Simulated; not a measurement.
## Random alloy of the diamond Si-C (dilute carbon) line, x = 0.0938 (64 atoms) under strain

How stiff is random alloy of the diamond Si-C (dilute carbon) line, x = 0.0938 (64 atoms), and how do its levels respond to strain?

Calculated with an electronic-structure code; Kohn-Sham DFT, PBE, PAW (set soft_2), plane waves.

### 1. Starting point

The cell holds 64 atoms: 58 Si and 6 C. Its edges and angles: a = 10.581 Å, b = 10.581 Å, c = 10.581 Å, α = 90.0°, β = 90.0°, γ = 90.0°. It derives from Si (diamond Si-C (dilute carbon)) and C, repeated 2×2×2. Diamond Si-C (dilute carbon): 64 atoms, 6 of 64 Si sites given to C at random, cell and internal coordinates interpolated linearly between the end members (Vegard's rule); not relaxed, displaced by a Gaussian of 0.02 Å. Lattice constants are starting values near those of PBE.

What the set-up can't give: Only the Γ point is sampled.

### 2. Single point at the start

A single point comes first, to see the forces before anything moves.

File input.yaml:

```yaml
crystal:
  lattice:
    - [10.58099, 0.0, 0.0]
    - [0.0, 10.58099, 0.0]
    - [0.0, 0.0, 10.58099]
  atoms:
    - { symbol: Si, position: [0.00307, 0.99884, 0.999] }
    - { symbol: Si, position: [0.12297, 0.12664, 0.12065] }
    - { symbol: Si, position: [0.0033, 0.24856, 0.2506] }
    - { symbol: Si, position: [0.12453, 0.37776, 0.37111] }
    - { symbol: C, position: [0.24939, 0.99927, 0.25214] }
    - { symbol: Si, position: [0.37292, 0.12467, 0.37334] }
    - { symbol: Si, position: [0.25008, 0.2511, 0.99792] }
    - { symbol: Si, position: [0.37716, 0.3767, 0.12595] }
    - { symbol: Si, position: [0.0017, 0.99871, 0.49977] }
    - { symbol: C, position: [0.12323, 0.12449, 0.626] }
    - { symbol: Si, position: [0.99869, 0.24925, 0.7487] }
    - { symbol: Si, position: [0.1234, 0.37373, 0.87498] }
    - { symbol: C, position: [0.24789, 0.00044, 0.75314] }
    - { symbol: Si, position: [0.3764, 0.12464, 0.87332] }
    - { symbol: Si, position: [0.24859, 0.2532, 0.5001] }
    - { symbol: Si, position: [0.3738, 0.37536, 0.62897] }
    - { symbol: Si, position: [0.00023, 0.50117, 0.00057] }
    - { symbol: Si, position: [0.12433, 0.62284, 0.12434] }
    - { symbol: Si, position: [0.99961, 0.75111, 0.25159] }
    - { symbol: Si, position: [0.12676, 0.87554, 0.37667] }
    - { symbol: Si, position: [0.24857, 0.50237, 0.25097] }
    - { symbol: Si, position: [0.37444, 0.62592, 0.37486] }
    - { symbol: Si, position: [0.25214, 0.75287, 0.00413] }
    - { symbol: Si, position: [0.37236, 0.87227, 0.12405] }
    - { symbol: Si, position: [0.0003, 0.50166, 0.5006] }
    - { symbol: Si, position: [0.12118, 0.62442, 0.62657] }
    - { symbol: Si, position: [0.00043, 0.75144, 0.74958] }
    - { symbol: Si, position: [0.12462, 0.87535, 0.87578] }
    - { symbol: Si, position: [0.25037, 0.50022, 0.74873] }
    - { symbol: Si, position: [0.37571, 0.62523, 0.87713] }
    - { symbol: Si, position: [0.25227, 0.75035, 0.49929] }
    - { symbol: Si, position: [0.37379, 0.8758, 0.62515] }
    - { symbol: Si, position: [0.49935, 8.0e-05, 0.99883] }
    - { symbol: Si, position: [0.62632, 0.12415, 0.12731] }
    - { symbol: C, position: [0.50076, 0.25112, 0.24793] }
    - { symbol: Si, position: [0.62532, 0.3764, 0.3732] }
    - { symbol: Si, position: [0.7495, 6.0e-05, 0.2474] }
    - { symbol: Si, position: [0.8756, 0.1266, 0.37338] }
    - { symbol: Si, position: [0.75066, 0.24752, 0.99993] }
    - { symbol: Si, position: [0.87195, 0.37712, 0.12577] }
    - { symbol: Si, position: [0.49995, 0.99853, 0.50241] }
    - { symbol: Si, position: [0.62872, 0.12149, 0.62734] }
    - { symbol: Si, position: [0.50308, 0.25064, 0.74773] }
    - { symbol: Si, position: [0.62663, 0.37466, 0.87386] }
    - { symbol: Si, position: [0.74767, 0.00104, 0.7515] }
    - { symbol: Si, position: [0.87382, 0.12598, 0.87284] }
    - { symbol: Si, position: [0.75152, 0.25009, 0.49965] }
    - { symbol: Si, position: [0.87481, 0.37664, 0.62642] }
    - { symbol: Si, position: [0.501, 0.50026, 0.00015] }
    - { symbol: Si, position: [0.62617, 0.62544, 0.12629] }
    - { symbol: C, position: [0.49941, 0.7454, 0.25196] }
    - { symbol: Si, position: [0.62913, 0.87583, 0.37481] }
    - { symbol: Si, position: [0.74974, 0.49977, 0.25003] }
    - { symbol: Si, position: [0.87288, 0.62402, 0.37312] }
    - { symbol: Si, position: [0.75047, 0.74944, 0.00094] }
    - { symbol: Si, position: [0.87467, 0.87686, 0.1254] }
    - { symbol: C, position: [0.50414, 0.49642, 0.49878] }
    - { symbol: Si, position: [0.6267, 0.62978, 0.62453] }
    - { symbol: Si, position: [0.50008, 0.74957, 0.75252] }
    - { symbol: Si, position: [0.62446, 0.87629, 0.8744] }
    - { symbol: Si, position: [0.74759, 0.50059, 0.75095] }
    - { symbol: Si, position: [0.87744, 0.62479, 0.87383] }
    - { symbol: Si, position: [0.75106, 0.75046, 0.50053] }
    - { symbol: Si, position: [0.87486, 0.87719, 0.6257] }
kpoints:
  mp_grid: { grid: [1, 1, 1] }
hamiltonian:
  xc: pbe
scf:
  occupations: { method: fixed }
output:
  forces: true
```

Started as:

```
$ dft run input.yaml --threads 4 --pin off --max-ram 8192MiB --backend cpu --events-out ev --progress --plain --runs-dir out
```

Numbers of over 12 decimals in the logs are rounded to 6 here.

The log of the run:

```text
[...]
Pseudopotentials: kind: paw
Pseudopotential: Si, paw, valence charge 4, recommended cutoff 420 eV (normal), Si.paw
Pseudopotential: C, paw, valence charge 4, recommended cutoff 420 eV (normal), C.paw
[...]
Crystal: 64 atoms, lattice volume = 1184.620 Å³
Basis set: ecut = 420 eV, 23031 PW (Γ), exchange–correlation on 144×144×144 points (8 copies of the dense FFT grid, shifted against one another)
Bands: 192, of which v1, the nominal top of the filled ones, is band 128 counted from 1 (127 counted from 0)
Symmetry: 1 space group operations
Space group: P1 (ITA 1), of the structure as read, at distance tolerance 1.1e-4 Å
k-points: 1
[...]
Initial density: superposition of atomic densities (neutral atoms: chi_scale 0, normalization atom), corrected by the library's trained network
Initial wavefunctions: pseudopotential atomic-orbital guess
[...]
SCF iter   1: F=—  HF=-38354.939297 eV  |F-HF|=—  |Δ(HF+E_count)|=         —  Δρ=3.52e-3  dr2=2.50e-1  ethr=1.77e-3  ⟨swp⟩=5.0  Hψ=672  notcnv=0  defer=60
preconditioner: auto → Resta (q_TF=auto, 2.113 Å⁻¹)  ε∞=5.5  [insulator: Δε(μ)=0.387 eV  Ē_g=8.150 eV  n_scr=178 (ndim 8)  ℏωp=17.3 eV  f_vac=0.000  ε∞_Penn≈5.5]
SCF iter   2: F=—  HF=-38354.896274 eV  |F-HF|=—  |Δ(HF+E_count)|=   4.30e-2  Δρ=2.04e-3  dr2=7.82e-2  ethr=9.76e-5  ⟨swp⟩=1.0  Hψ=200  notcnv=0  defer=60
SCF iter   3: F=—  HF=-38354.884836 eV  |F-HF|=—  |Δ(HF+E_count)|=   1.14e-2  Δρ=1.14e-3  dr2=3.05e-2  ethr=3.05e-5  ⟨swp⟩=3.0  Hψ=246  notcnv=0  defer=33
automatic band count: iteration 3 solves 163 bands in place of 192: the levels show a gap, and the empty bands left out lie too high to hold charge; the band table lists the bands solved (type scf.n_extra_bands for more)
SCF iter   4: F=—  HF=-38354.880998 eV  |F-HF|=—  |Δ(HF+E_count)|=   3.84e-3  Δρ=2.62e-4  dr2=1.02e-3  ethr=1.19e-5  ⟨swp⟩=2.0  Hψ=258  notcnv=0  defer=33
SCF iter   5: F=—  HF=-38354.881771 eV  |F-HF|=—  |Δ(HF+E_count)|=   7.73e-4  Δρ=9.00e-5  dr2=1.25e-4  ethr=3.98e-7  ⟨swp⟩=2.0  Hψ=265  notcnv=0  defer=33
SCF iter   6: F=—  HF=-38354.881877 eV  |F-HF|=—  |Δ(HF+E_count)|=   1.06e-4  Δρ=6.55e-5  dr2=9.04e-5  ethr=4.88e-8  ⟨swp⟩=2.0  Hψ=265  notcnv=0  defer=26
SCF iter   7: F=—  HF=-38354.883400 eV  |F-HF|=—  |Δ(HF+E_count)|=   1.52e-3  Δρ=1.38e-5  dr2=2.63e-6  ethr=3.53e-8  ⟨swp⟩=2.0  Hψ=267  notcnv=0  defer=26
SCF iter   8: F=—  HF=-38354.883402 eV  |F-HF|=—  |Δ(HF+E_count)|=   2.49e-6  Δρ=7.74e-6  dr2=1.15e-6  ethr=1.03e-9  ⟨swp⟩=2.0  Hψ=265  notcnv=0  defer=26
SCF iter   9: F=-38354.883402 eV  HF=-38354.883402 eV  |F-HF|=5.42e-8  |Δ(HF+E_count)|=   1.53e-7  Δρ=1.89e-6  dr2=4.75e-8  ethr=3.91e-11  ⟨swp⟩=3.0  Hψ=674  notcnv=0
SCF 1 converged in 9 iterations: F = -38354.883402 eV  dr2 = 4.75e-8
[...]
SCF converged after 9 iterations
Free energy (F): -38354.883402 eV
Harris-Foulkes:  -38354.883402 eV  (|F-HF|=5.42e-8)
Internal energy: -38354.883402 eV  (E = F + TS)
E sigma→0 (E₀):  -38354.883402 eV
Fermi energy:    6.537250 eV
--- Per-component energies (eV) ---
[...]
Σ components = -38354.883402   (vs F -38354.883402, Δ=0.00e0)
--- Forces (eV/Å), atoms counted from 1 ---
  atom   1  Si    -0.74372473     0.23432236    -0.11716185
  atom   2  Si     2.05076298    -1.61664993     1.87245386
  atom   3  Si    -0.55278785     0.37036061    -0.43102920
  atom   4  Si    -0.12852658    -0.23420694     0.85088359
[...]
atom  64  Si     0.02715313     0.00155321     0.10274665
  max |Σ_I F_I| component: 3.29e-5 eV/Å
```

The job ended after 5.4 s (4 threads of Arm Neoverse V1, shared host; peak memory 0.97 GiB).

Reading the cycles: dr2 is the Hartree energy of the density residual (eV), the measure of convergence; HF is the Harris–Foulkes estimate of the energy, which meets the free energy F at convergence.

The r.m.s. force at the start is 1.0 eV/Å.

### 3. Cell and atoms relaxed

Cell and atoms are freed together, to release stress as well as forces.

File input.yaml:

```yaml
crystal:
  lattice:
    - [10.58099, 0.0, 0.0]
    - [0.0, 10.58099, 0.0]
    - [0.0, 0.0, 10.58099]
  atoms:
    [... the 64 atom lines of step 2 ...]
kpoints:
  mp_grid: { grid: [1, 1, 1] }
hamiltonian:
  xc: pbe
scf:
  occupations: { method: fixed }
output:
  forces: true
relax:
  f_tol: 0.05
  max_steps: 150
  cell: {}
```

The log of the run:

```text
[...]
Crystal: 64 atoms, lattice volume = 1184.620 Å³
Basis set: ecut = 420 eV, 23031 PW (Γ), exchange–correlation on 144×144×144 points (8 copies of the dense FFT grid, shifted against one another)
Bands: 192, of which v1, the nominal top of the filled ones, is band 128 counted from 1 (127 counted from 0)
Symmetry: 1 space group operations
[...]
k-points: 1
[...]
SCF iter   1: F=—  HF=-38354.939297 eV  |F-HF|=—  |Δ(HF+E_count)|=         —  Δρ=3.52e-3  dr2=2.50e-1  ethr=1.77e-3  ⟨swp⟩=5.0  Hψ=672  notcnv=0  defer=60
[...]
SCF iter   9: F=-38354.883402 eV  HF=-38354.883402 eV  |F-HF|=5.43e-8  |Δ(HF+E_count)|=   1.54e-7  Δρ=1.89e-6  dr2=4.74e-8  ethr=3.91e-11  ⟨swp⟩=3.0  Hψ=674  notcnv=0
SCF 1 converged in 9 iterations: F = -38354.883402 eV  dr2 = 4.74e-8
[...]
relax step   1: F+E_penalty+E_count = -38354.88340221 eV  Δ(F+E_penalty+E_count) = +0.000e0 eV  max|allowed force component| = 4.109e0 eV/Å  Δτ_max = 0.0000 Å  P = +3.706 GPa  Ω = 1184.620 Å³  (9 SCF iters, dr2 threshold 1.00e-7 eV, accepted)
[... from here on, the SCF cycles and remarks between the steps are left out ...]
relax step   2: F+E_penalty+E_count = -38362.82705576 eV  Δ(F+E_penalty+E_count) = -7.944e0 eV  max|allowed force component| = 1.870e0 eV/Å  Δτ_max = 0.1948 Å  P = +0.455 GPa  Ω = 1192.831 Å³  energy of the carried Pulay correction = -2.498e-3 eV  (8 SCF iters, dr2 threshold 6.40e-6 eV, accepted)
relax step   3: F+E_penalty+E_count = -38366.33065285 eV  Δ(F+E_penalty+E_count) = -3.504e0 eV  max|allowed force component| = 6.800e-1 eV/Å  Δτ_max = 0.2000 Å  P = -1.681 GPa  Ω = 1200.775 Å³  energy of the carried Pulay correction = -4.898e-3 eV  (8 SCF iters, dr2 threshold 6.40e-6 eV, accepted)
relax step   4: F+E_penalty+E_count = -38366.82012831 eV  Δ(F+E_penalty+E_count) = -4.895e-1 eV  max|allowed force component| = 8.045e-1 eV/Å  Δτ_max = 0.1298 Å  P = +0.635 GPa  Ω = 1166.715 Å³  energy of the carried Pulay correction = +5.507e-3 eV  (7 SCF iters, dr2 threshold 6.40e-6 eV, accepted)
relax step   5: F+E_penalty+E_count = -38366.97090834 eV  Δ(F+E_penalty+E_count) = -1.508e-1 eV  max|allowed force component| = 6.909e-1 eV/Å  Δτ_max = 0.1107 Å  P = -0.122 GPa  Ω = 1175.911 Å³  energy of the carried Pulay correction = +2.668e-3 eV  (6 SCF iters, dr2 threshold 6.40e-6 eV, accepted)
relax step   6: F+E_penalty+E_count = -38367.08549636 eV  Δ(F+E_penalty+E_count) = -1.146e-1 eV  max|allowed force component| = 4.043e-1 eV/Å  Δτ_max = 0.0778 Å  P = -0.015 GPa  Ω = 1174.068 Å³  energy of the carried Pulay correction = +3.236e-3 eV  (5 SCF iters, dr2 threshold 6.40e-6 eV, accepted)
relax step   7: F+E_penalty+E_count = -38367.10341271 eV  Δ(F+E_penalty+E_count) = -1.792e-2 eV  max|allowed force component| = 3.570e-2 eV/Å  Δτ_max = 0.0351 Å  P = -0.023 GPa  Ω = 1173.870 Å³  energy of the carried Pulay correction = +3.297e-3 eV  (5 SCF iters, dr2 threshold 6.40e-6 eV, accepted)
relax step   8: F+E_penalty+E_count = -38367.10412521 eV  Δ(F+E_penalty+E_count) = -7.125e-4 eV  max|allowed force component| = 1.215e-2 eV/Å  Δτ_max = 0.0068 Å  P = -0.000 GPa  Ω = 1173.632 Å³  energy of the carried Pulay correction = +3.370e-3 eV  (7 SCF iters, dr2 threshold 7.17e-9 eV, accepted)
relax step   9: F+E_penalty+E_count = -38367.10305582 eV  Δ(F+E_penalty+E_count) = +1.069e-3 eV  max|allowed force component| = 1.214e-2 eV/Å  Δτ_max = 0.0000 Å  P = -0.004 GPa  Ω = 1173.632 Å³  stress off target by 2.27e-2 GPa  SCF on the basis re-selected at this cell (its energy is not comparable with the rows above)  (4 SCF iters)
basis re-selected at this cell: Δ(F+E_penalty+E_count) = +1.069e-3 eV, ΔP = -0.004 GPa vs the last step (what re-selecting the basis moved, of the pressure what is left beyond the Pulay correction that the steps carried, after the strain that the cell walked since its last selection, [...]
SCF converged after 4 iterations
Free energy (F): -38367.103056 eV
[...]
Internal energy: -38367.103056 eV  (E = F + TS)
E sigma→0 (E₀):  -38367.103056 eV
Fermi energy:    6.796740 eV
[...]
--- Forces (eV/Å), atoms counted from 1 ---
  atom   1  Si     0.00231163    -0.00444842    -0.00385460
  atom   2  Si    -0.00544353    -0.00547408     0.00276000
  atom   3  Si    -0.00946438    -0.00233503     0.00135128
  atom   4  Si     0.01213891     0.00223790     0.00059061
  atom   5  C      0.00077700    -0.00000133    -0.00054329
  atom   6  Si     0.00085331     0.00296041     0.00255268
  atom   7  Si     0.00899044     0.00641748     0.00205668
  atom   8  Si    -0.00517364     0.00052991    -0.00005754
  atom   9  Si     0.00685900     0.00372514     0.00674842
  atom  10  C      0.00012710     0.00730653    -0.00789141
  atom  11  Si     0.00719288     0.00035327    -0.00597178
  atom  12  Si    -0.00842947     0.00342884     0.00013435
  atom  13  C     -0.00605786     0.01050401    -0.00704022
  atom  14  Si    -0.00315195    -0.00500465    -0.00241550
[...]
atom  63  Si    -0.00376456    -0.00544705     0.00549285
  atom  64  Si     0.00619472     0.00121922    -0.00446730
  max |Σ_I F_I| component: 7.07e-6 eV/Å
--- Stress (GPa, compression-positive) ---
       -0.002535       0.004203       0.007174
        0.004203      -0.007361       0.017242
        0.007174       0.017242      -0.002984
  P = ⅓ Tr σ = -0.0043 GPa (-0.043 kbar)
--- Relaxed structure (8 steps of the walk, 8 accepted, 1 SCFs on fresh bases) ---
  F+E_penalty+E_count = -38367.10305582 eV   max|allowed force component| = 1.214e-2 eV/Å   (the final SCF, on the basis selected at the relaxed cell)
  cell:  # Å, volume = 1173.6317 Å³
    - [10.565848, 0.000719367, -0.00137975]
    - [0.000719367, 10.529676, -0.00211765]
    - [-0.00137975, -0.00211765, 10.549028]
  atoms:
    - { symbol: Si, position: [0.014951, 0.999543, 1.004145] }
    - { symbol: Si, position: [0.151891, 0.101865, 0.145797] }
    - { symbol: Si, position: [0.00558554, 0.240653, 0.250621] }
    - { symbol: Si, position: [0.125846, 0.367423, 0.383385] }
[...]
- { symbol: Si, position: [0.881914, 0.877447, 0.615899] }
```

It took 38 s on 4 threads; peak memory 0.98 GiB.

The relaxation converged after 8 steps, with a largest force component of 0.012 eV/Å.

### 4. Single point at the relaxed geometry

The electronic structure is read at the final geometry, in a run of its own.

File input.yaml:

```yaml
crystal:
  lattice:
    - [10.56585, 0.00072, -0.00138]
    - [0.00072, 10.52968, -0.00212]
    - [-0.00138, -0.00212, 10.54903]
  atoms:
    - { symbol: Si, position: [0.01495, 0.99954, 0.00415] }
    - { symbol: Si, position: [0.15189, 0.10187, 0.1458] }
    - { symbol: Si, position: [0.00559, 0.24065, 0.25062] }
    - { symbol: Si, position: [0.12585, 0.36742, 0.38338] }
    - { symbol: C, position: [0.2711, 0.99994, 0.25265] }
    - { symbol: Si, position: [0.37431, 0.12448, 0.35398] }
    [... 52 atom lines left out ...]
    - { symbol: Si, position: [0.48984, 0.75424, 0.74362] }
    - { symbol: Si, position: [0.62413, 0.87694, 0.87358] }
    - { symbol: Si, position: [0.74372, 0.49518, 0.74169] }
    - { symbol: Si, position: [0.86692, 0.62706, 0.87319] }
    - { symbol: Si, position: [0.73985, 0.74603, 0.49557] }
    - { symbol: Si, position: [0.88191, 0.87745, 0.6159] }
kpoints:
  mp_grid: { grid: [1, 1, 1] }
hamiltonian:
  xc: pbe
scf:
  occupations: { method: fixed }
output:
  forces: true
  stress: true
  populations: true
  dos:
    method: { smearing: { sigma: 0.15 } }
    de: 0.1
    projected: { site_lists: { C: [C], Si: [Si] } }
  eigenvalues: true
  write_density: true
  write_potential: true
  volumetric_format: npy
```

The log of the run:

```text
[...]
Crystal: 64 atoms, lattice volume = 1173.632 Å³
Basis set: ecut = 420 eV, 22971 PW (Γ), exchange–correlation on 144×144×144 points (8 copies of the dense FFT grid, shifted against one another)
Bands: 192, of which v1, the nominal top of the filled ones, is band 128 counted from 1 (127 counted from 0)
Symmetry: 1 space group operations
[...]
k-points: 1
[...]
SCF iter   1: F=—  HF=-38367.156223 eV  |F-HF|=—  |Δ(HF+E_count)|=         —  Δρ=3.62e-3  dr2=2.80e-1  ethr=1.77e-3  ⟨swp⟩=5.0  Hψ=713  notcnv=0  defer=61
[...]
SCF iter   8: F=-38367.103053 eV  HF=-38367.103053 eV  |F-HF|=7.36e-8  |Δ(HF+E_count)|=   5.45e-7  Δρ=2.01e-6  dr2=5.55e-8  ethr=3.91e-11  ⟨swp⟩=23.0  Hψ=2105  notcnv=0
SCF 1 converged in 8 iterations: F = -38367.103053 eV  dr2 = 5.55e-8
[...]
SCF converged after 8 iterations
Free energy (F): -38367.103053 eV
[...]
Internal energy: -38367.103053 eV  (E = F + TS)
E sigma→0 (E₀):  -38367.103053 eV
Fermi energy:    6.796783 eV
[...]
--- Forces (eV/Å), atoms counted from 1 ---
  atom   1  Si     0.00267820    -0.00382947    -0.00466239
  atom   2  Si    -0.00498627    -0.00617738     0.00203741
  atom   3  Si    -0.01016969    -0.00197817     0.00168475
  atom   4  Si     0.01116911     0.00269865     0.00137173
  atom   5  C      0.00127642     0.00000860    -0.00081116
  atom   6  Si     0.00008505     0.00294678     0.00224094
  atom   7  Si     0.00858200     0.00674316     0.00287910
  atom   8  Si    -0.00495348     0.00089284     0.00007280
  atom   9  Si     0.00747527     0.00365866     0.00616776
  atom  10  C     -0.00023590     0.00751984    -0.00797900
  atom  11  Si     0.00683147    -0.00005256    -0.00510161
  atom  12  Si    -0.00880556     0.00321031    -0.00028903
  atom  13  C     -0.00607201     0.01096631    -0.00747284
  atom  14  Si    -0.00282358    -0.00539429    -0.00304719
[...]
atom  63  Si    -0.00383280    -0.00554556     0.00592985
  atom  64  Si     0.00672822     0.00049349    -0.00402272
  max |Σ_I F_I| component: 1.35e-5 eV/Å
--- Stress (GPa, compression-positive) ---
       -0.002468       0.003963       0.006923
        0.003963      -0.007302       0.017350
        0.006923       0.017350      -0.002937
  P = ⅓ Tr σ = -0.0042 GPa (-0.042 kbar)
--- Band table (eV) ---
[...]
--- Löwdin populations: 64 sites ---
  site symbol       q [e]
     0     Si      3.9937
     1     Si      3.7321
     2     Si      3.9743
[...]
63     Si      3.9719
  spilling = 0.009248 (of n_electrons = 256.000000)
```

The job ended after 8.7 s (4 threads; peak memory 1 GiB; 33 s of CPU time).

The run gave:

```yaml
free_energy: -38367.1031 eV
free_energy_per_atom: -599.4860 eV/atom
scf_cycles: 8
pressure: -0.004236 GPa
r_m_s_force_component: 0.00403 eV/Å
longest_force: 0.01459 eV/Å
fermi_energy: 6.797 eV
spacing_of_highest_filled_and_lowest_empty_level: 0.3088 eV
spilling_of_the_projection: 0.009248
```

(Continued in part 2 of 2.)

[Logs are printed without paths, hosts, clocks, repeated set-up lines and the standing remarks that a program may print on its own settings, such as how far it seeks lower states.]

[Hosts, paths, dates, database ids (printed as entryN), source tags and the programs' standing remarks are cut or masked in the printed files.]
